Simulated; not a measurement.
# Simulated STM of Pb(322), part 2 of 2

What would an STM show on Pb(322) at several biases?

Plane-wave DFT, r2SCAN, built-in PAW (the session's first sound run).

So far, work function, upper face (eV): step 2 (relaxation) 3.83.

**3. Images and spectra (continued)**

Band density in the cb plane at fractional x = 0.500, with atoms of Pb within 0.2 Å of it.

Ten steps, logarithmic in the rise over the least value, from '0' (0.00 × 1e-2 Å⁻³) to '9' (1.99 × 1e-2 Å⁻³), each cell a mean:
```
01234678889998987766666777778877543210000000
01134578887778887666678887788887643210000000
00123567888777766556678998998887643210000000
00123456677776665556778999877776543210000000
00112345667777666667778888776665543210000000
00012345667777766666787776555555543211000000
00011245667777666677777876555566544321000000
00011234567777666678888875555666654321000000
00001234567888777778887655556777655421100000
00011234578888878987766555667788776532100000
00112345678879998997666666778778887643210000
01234556778876789987666677887799788753210000
12356777888877788776556677887898788653210000
23567877778887766655567777888877877543100000
24578889978887766556789877788877665431100000
24578878878887766667899898688765543211000000
23467888888776666667898899788765322100000000
12345677776655556677788877888754321000000000
12234566666555578888766777887654321000000000
11234566665545677888765667777654321100000000
01234556665555777667655677887765421100000000
01234556666667777776556777877765432100000000
01234566777888888766556677777665432100000000
01234578877789987765556667777765432110000000
```
Columns run along c (16.0 Å, from fractional 0.23 to 0.86 of the cell), rows up along b (14.4 Å). Atoms in or near the plane, at fractional coordinates: Pb at (0.33, 0.38), Pb at (0.38, 0.97), Pb at (0.43, 0.56), Pb at (0.47, 0.14), Pb at (0.52, 0.73), Pb at (0.57, 0.32), Pb at (0.61, 0.90), Pb at (0.66, 0.49).

Band density in the cb plane at fractional x = 0.500, with atoms of Pb within 0.2 Å of it.

Values in units of 1e-2 Å⁻³, 13 rows by 16 columns, each cell a mean:
```
0.0 0.2 1.7 2.6 2.6 2.7 1.5 1.3 2.0 1.8 2.3 1.2 0.2 0.0 0.0 0.0
0.0 0.1 0.7 1.7 1.7 1.2 0.9 1.6 3.3 2.9 2.6 1.5 0.2 0.0 0.0 0.0
0.0 0.1 0.3 1.1 1.7 1.2 1.0 1.7 2.8 2.1 1.4 0.8 0.3 0.0 0.0 0.0
0.0 0.0 0.3 1.0 1.7 1.3 1.7 2.2 2.0 0.8 1.0 1.1 0.5 0.1 0.0 0.0
0.0 0.0 0.2 0.9 2.0 2.0 2.1 2.4 1.4 0.9 1.7 2.0 0.9 0.2 0.0 0.0
0.0 0.1 0.4 1.4 2.2 3.0 3.3 1.2 1.0 1.6 2.6 3.4 2.4 0.4 0.0 0.0
0.1 0.6 1.8 2.9 2.2 2.1 2.2 1.0 1.4 2.7 2.9 4.1 3.0 0.5 0.0 0.0
0.4 2.4 3.2 3.6 3.0 1.5 0.9 1.1 2.0 2.5 3.7 2.7 1.4 0.2 0.0 0.0
0.4 2.9 3.8 2.5 2.5 1.4 1.1 2.6 2.9 2.3 2.1 0.8 0.2 0.0 0.0 0.0
0.2 1.1 2.6 2.3 1.2 0.9 1.3 2.0 2.7 2.1 1.3 0.3 0.1 0.0 0.0 0.0
0.1 0.5 1.4 1.5 0.9 1.6 2.3 1.8 1.1 1.5 1.0 0.3 0.0 0.0 0.0 0.0
0.1 0.3 1.0 1.2 1.0 2.0 1.8 1.3 1.3 1.9 1.2 0.3 0.1 0.0 0.0 0.0
0.0 0.2 1.3 2.0 2.5 3.1 1.6 0.7 1.1 1.7 1.3 0.5 0.1 0.0 0.0 0.0
```
Columns run along c (16.0 Å, from fractional 0.23 to 0.86 of the cell), rows up along b (14.4 Å). Atoms in or near the plane, at fractional coordinates: Pb at (0.33, 0.38), Pb at (0.38, 0.97), Pb at (0.43, 0.56), Pb at (0.47, 0.14), Pb at (0.52, 0.73), Pb at (0.57, 0.32), Pb at (0.61, 0.90), Pb at (0.66, 0.49).

By hand: a state at energy E under a flat barrier decays with κ = 0.512 √(barrier in eV) Å⁻¹. For the window at +0.05 V the mean barrier is 3.82 − (+0.03) = 3.79 eV, so κ = 1.00 Å⁻¹ for states at the zone centre; the fit gives 1.09 Å⁻¹. It is larger, as for states with momentum along the surface, which decay faster.

Over the biases and setpoints the corrugation runs from 1.4 to 1.9 Å.

**4. Varying the input**

A run with a changed input: it repeats the earlier run that gave the images with kpoints.mp_grid.grid from [18, 4, 1] to [4, 1, 1]; its output block differs too.

The input, input.yaml:

```yaml
crystal:
  lattice:
    - [3.50017857, 0.0, 0.0]
    - [0.0, 14.43160594, 0.0]
    - [0.0, 0.0, 25.4038594075]
  atoms:
    - { symbol: Pb, position: [0.5, 0.38235294, 0.3345948292] }
    - { symbol: Pb, position: [0.0, 0.17647059, 0.3582241393] }
    - { symbol: Pb, position: [0.5, 0.97058824, 0.3818534494] }
    - { symbol: Pb, position: [0.0, 0.76470588, 0.4054827596] }
    - { symbol: Pb, position: [0.5, 0.55882353, 0.4291120697] }
    - { symbol: Pb, position: [0.0, 0.3514183234, 0.4472514003] }
    - { symbol: Pb, position: [0.5, 0.1438638712, 0.4731490831] }
    - { symbol: Pb, position: [0.0, 0.9359654613, 0.4956980394] }
    - { symbol: Pb, position: [0.5, 0.7295028648, 0.5221390372] }
    - { symbol: Pb, position: [0.0, 0.5219372821, 0.5473374983] }
    - { symbol: Pb, position: [0.5, 0.3213789298, 0.5723166253] }
    - { symbol: Pb, position: [0.0, 0.1090561633, 0.5875269149] }
    - { symbol: Pb, position: [0.5, 0.9017266011, 0.6081544582] }
    - { symbol: Pb, position: [0.0, 0.6862769189, 0.6410367441] }
    - { symbol: Pb, position: [0.5, 0.4946731633, 0.6607892119] }
kpoints:
  mp_grid: { grid: [4, 1, 1] }
hamiltonian:
  xc: r2scan
scf:
  occupations: { method: fermi_dirac, width: 0.05 }
  convergence: { dr2_threshold: 1.0e-09 }
  n_extra_bands: 30
efield:
  axis: 3
  dipole_correction: true
  ramp_position: 0.97
  ramp_width: 0.06
output:
  band_densities: [{ e_range: [-0.4, 0] }, { e_range: [0, 0.4] }]
  write_potential: true
  write_density: true
  volumetric_format: npy
```

Launch:

```bash
dft run input.yaml --threads 4 --pin off --max-ram 12288MiB --backend cpu --events-out ev --progress --plain --runs-dir out
```

The job ended after 53 s (4 threads of Intel Xeon Platinum 8488C (Sapphire Rapids), shared host; peak memory 4.2 GiB).

| quantity | this run | earlier run | difference |
| --- | --- | --- | --- |
| work function, upper face (eV) | 3.966 | 3.818 | 0.15 |
| dipole along the normal (e·Å) | -0.001864 | -0.001005 | -8.6e-4 |
| decay constant at -0.4 V (Å⁻¹) | 1.131 | 1.110 | 0.021 |
| corrugation at -0.4 V, setpoint from 3.5 Å (Å) | 1.484 | 1.458 | 0.026 |
| decay constant at +0.4 V (Å⁻¹) | 1.060 | 1.076 | -0.016 |
| corrugation at +0.4 V, setpoint from 3.5 Å (Å) | 2.076 | 1.666 | 0.41 |

What moves beyond 0.01 in its unit (for the dipole 0.5 % and 5e-5 e·Å, for corrugations under 0.1 Å a tenth of their size): corrugation at +0.4 V, setpoint from 3.5 Å (+0.41 Å), dipole along the normal (-0.000859 e·Å), work function, upper face (+0.149 eV), corrugation at -0.4 V, setpoint from 3.5 Å (+0.0262 Å) and decay constant at -0.4 V (+0.0213 Å⁻¹), among others.

The change shows in the results, which are not taken further.

**5. The same run with other settings**

This step: plane-wave DFT, r2SCAN, built-in PAW; Tersoff-Hamann images, but for the change named below.

Another changed input: it repeats the earlier run that gave the images with magnetization to spin_polarized: true and basis.ecutwfc to 500 eV; its output block differs too.

input.yaml, the sections that differ from step 4:

```yaml
crystal:
  lattice:
    - [3.50017857, 0.0, 0.0]
    - [0.0, 14.43160594, 0.0]
    - [0.0, 0.0, 25.4038594075]
  atoms:
    - { symbol: Pb, position: [0.5, 0.38235294, 0.3345948292], spin: 0.2 }
    - { symbol: Pb, position: [0.0, 0.17647059, 0.3582241393], spin: 0.2 }
    - { symbol: Pb, position: [0.5, 0.97058824, 0.3818534494], spin: 0.2 }
    - { symbol: Pb, position: [0.0, 0.76470588, 0.4054827596], spin: 0.2 }
    - { symbol: Pb, position: [0.5, 0.55882353, 0.4291120697], spin: 0.2 }
    - { symbol: Pb, position: [0.0, 0.3514183234, 0.4472514003], spin: 0.2 }
    - { symbol: Pb, position: [0.5, 0.1438638712, 0.4731490831], spin: 0.2 }
    - { symbol: Pb, position: [0.0, 0.9359654613, 0.4956980394], spin: 0.2 }
    - { symbol: Pb, position: [0.5, 0.7295028648, 0.5221390372], spin: 0.2 }
    - { symbol: Pb, position: [0.0, 0.5219372821, 0.5473374983], spin: 0.2 }
    - { symbol: Pb, position: [0.5, 0.3213789298, 0.5723166253], spin: 0.2 }
    - { symbol: Pb, position: [0.0, 0.1090561633, 0.5875269149], spin: 0.2 }
    - { symbol: Pb, position: [0.5, 0.9017266011, 0.6081544582], spin: 0.2 }
    - { symbol: Pb, position: [0.0, 0.6862769189, 0.6410367441], spin: 0.2 }
    - { symbol: Pb, position: [0.5, 0.4946731633, 0.6607892119], spin: 0.2 }
kpoints:
  mp_grid: { grid: [18, 4, 1] }
magnetization:
  spin_polarized: true
basis:
  ecutwfc: "500 eV"
# hamiltonian, scf, efield, output: as in step 4
```

It took 22 min on 4 threads; peak memory 11 GiB; 86 min of CPU time.

Numbers from this step:

* dipole along the normal: -9.91e-4 e·Å
* corrugation at -0.4 V, setpoint from 3.5 Å, polarised tip: 1.458 Å
* corrugation at +0.4 V, setpoint from 3.5 Å, polarised tip: 1.666 Å

Tip height over the top atom over a1 and a2. Constant current at the density 1.797e-05 e/Å^3, sample bias -0.4 V.

Ten even steps from '0' (2.56 Å) to '9' (4.01 Å):
```
333333333333333333333333333
333333333444444444433333333
444444444444444444444444444
444444444444444444444444444
555555555555555555555555555
666666655555555555555666666
666666666666666666666666666
777777766666666666666777777
777777777777777777777777777
777777788888888888888777777
888888888888888888888888888
888899999999999999999999888
999999999999999999999999999
999999999999999999999999999
888888999999999999999988888
777777888888888888888877777
666666666666666666666666666
444444444444444444444444444
111111122222222222222111111
000000000000000000000000000
000000000000000000000000000
000000000000000000000000000
000000000000000000000000000
111111111111111111111111111
111111111111111111111111111
222222222222222222222222222
333333333333333333333333333
```
Columns: a1 from 0 to 0.963; rows upwards: a2 from 0 to 0.963.

Tip height over the top atom over a1 and a2. Constant current at the density 2.720e-05 e/Å^3, sample bias +0.4 V.

Values in Å, 12 rows by 16 columns, each cell a mean:
```
2.90 2.90 2.91 2.91 2.92 2.93 2.94 2.94 2.94 2.94 2.93 2.93 2.92 2.91 2.91 2.90
3.17 3.16 3.16 3.16 3.16 3.16 3.16 3.16 3.16 3.16 3.16 3.16 3.16 3.16 3.16 3.16
3.50 3.50 3.49 3.49 3.48 3.47 3.46 3.46 3.46 3.46 3.46 3.47 3.48 3.49 3.50 3.50
3.64 3.63 3.63 3.62 3.60 3.59 3.58 3.57 3.57 3.58 3.58 3.60 3.61 3.62 3.63 3.64
3.64 3.64 3.64 3.63 3.63 3.62 3.61 3.61 3.61 3.61 3.62 3.62 3.63 3.63 3.64 3.64
3.89 3.89 3.89 3.90 3.90 3.91 3.91 3.92 3.92 3.92 3.91 3.91 3.90 3.89 3.89 3.89
3.95 3.95 3.96 3.97 3.97 3.98 3.99 3.99 3.99 3.99 3.99 3.98 3.97 3.96 3.96 3.95
3.58 3.58 3.59 3.60 3.61 3.62 3.62 3.63 3.63 3.63 3.62 3.61 3.60 3.60 3.59 3.58
2.70 2.70 2.71 2.71 2.72 2.72 2.73 2.73 2.73 2.73 2.73 2.72 2.72 2.71 2.71 2.70
2.47 2.46 2.46 2.46 2.45 2.44 2.44 2.44 2.43 2.44 2.44 2.45 2.45 2.46 2.46 2.47
2.65 2.65 2.65 2.65 2.64 2.64 2.64 2.64 2.64 2.64 2.64 2.64 2.64 2.65 2.65 2.65
2.77 2.77 2.78 2.78 2.78 2.79 2.79 2.79 2.79 2.79 2.79 2.79 2.78 2.78 2.77 2.77
```
Columns: a1 from 0 to 0.963; rows upwards: a2 from 0 to 0.963.

| quantity | this run | earlier run | difference |
| --- | --- | --- | --- |
| work function, upper face (eV) | 3.818 | 3.818 | -2.7e-5 |
| dipole along the normal (e·Å) | -9.91e-4 | -0.001005 | 1.4e-5 |
| decay constant at -0.4 V (Å⁻¹) | 1.110 | 1.110 | 3.1e-7 |
| corrugation at -0.4 V, setpoint from 3.5 Å (Å) | 1.458 | 1.458 | 1.6e-6 |
| decay constant at +0.4 V (Å⁻¹) | 1.076 | 1.076 | -1.5e-7 |
| corrugation at +0.4 V, setpoint from 3.5 Å (Å) | 1.666 | 1.666 | -1.6e-6 |

Nothing in the table moves by 0.01 in its unit (for the dipole 0.5 % and 5e-5 e·Å). The run took 18 SCF cycles against 15.

**6. Outcome**

| Quantity | Value |
| --- | --- |
| work function | 3.82 eV |
| filled states, sample bias -0.05 V, setpoint the mean density at 3.5 Å | corrugation 1.7 Å, highest over Pb |
| filled states, sample bias -0.4 V, setpoint the mean density at 3.5 Å | corrugation 1.5 Å, highest over Pb |
| filled states, sample bias -1.2 V, setpoint the mean density at 3.5 Å | corrugation 1.8 Å, highest over Pb |
| empty states, sample bias +0.05 V, setpoint the mean density at 3.5 Å | corrugation 1.4 Å, highest 1.8 Å off the nearest upper atom (Pb) |
| empty states, sample bias +0.4 V, setpoint the mean density at 3.5 Å | corrugation 1.7 Å, highest over Pb |
| empty states, sample bias +1.2 V, setpoint the mean density at 3.5 Å | corrugation 1.9 Å, highest over Pb |

What this shows: The bright spots lie over Pb in the filled states and over a site between the upper atoms or, by bias and height, over Pb in the empty states, with corrugations from 1.4 to 1.9 Å. Between 3 and 5 Å the density falls as exp(−2κz) with κ from 1.00 to 1.14 Å⁻¹, so the current drops by a factor of 7.3 to 9.8 per ångström. On this stepped face the corrugation is mostly the profile of the step. Windows of 0.1 eV or less hold few states of the mesh, so their images are sensitive to sampling. The Tersoff-Hamann model takes an s-wave tip and leaves out forces between tip and sample. The in-plane cell was held at the value typed in, not relaxed. Spin-orbit coupling is left out, which matters for the bands of elements this heavy.

[Logs are printed without paths, hosts, clocks, repeated set-up lines and the standing remarks that a program may print on its own settings, such as how far it seeks lower states.]

[Hosts, paths, dates, database ids (printed as entryN), source tags and the programs' standing remarks are cut or masked in the printed files.]
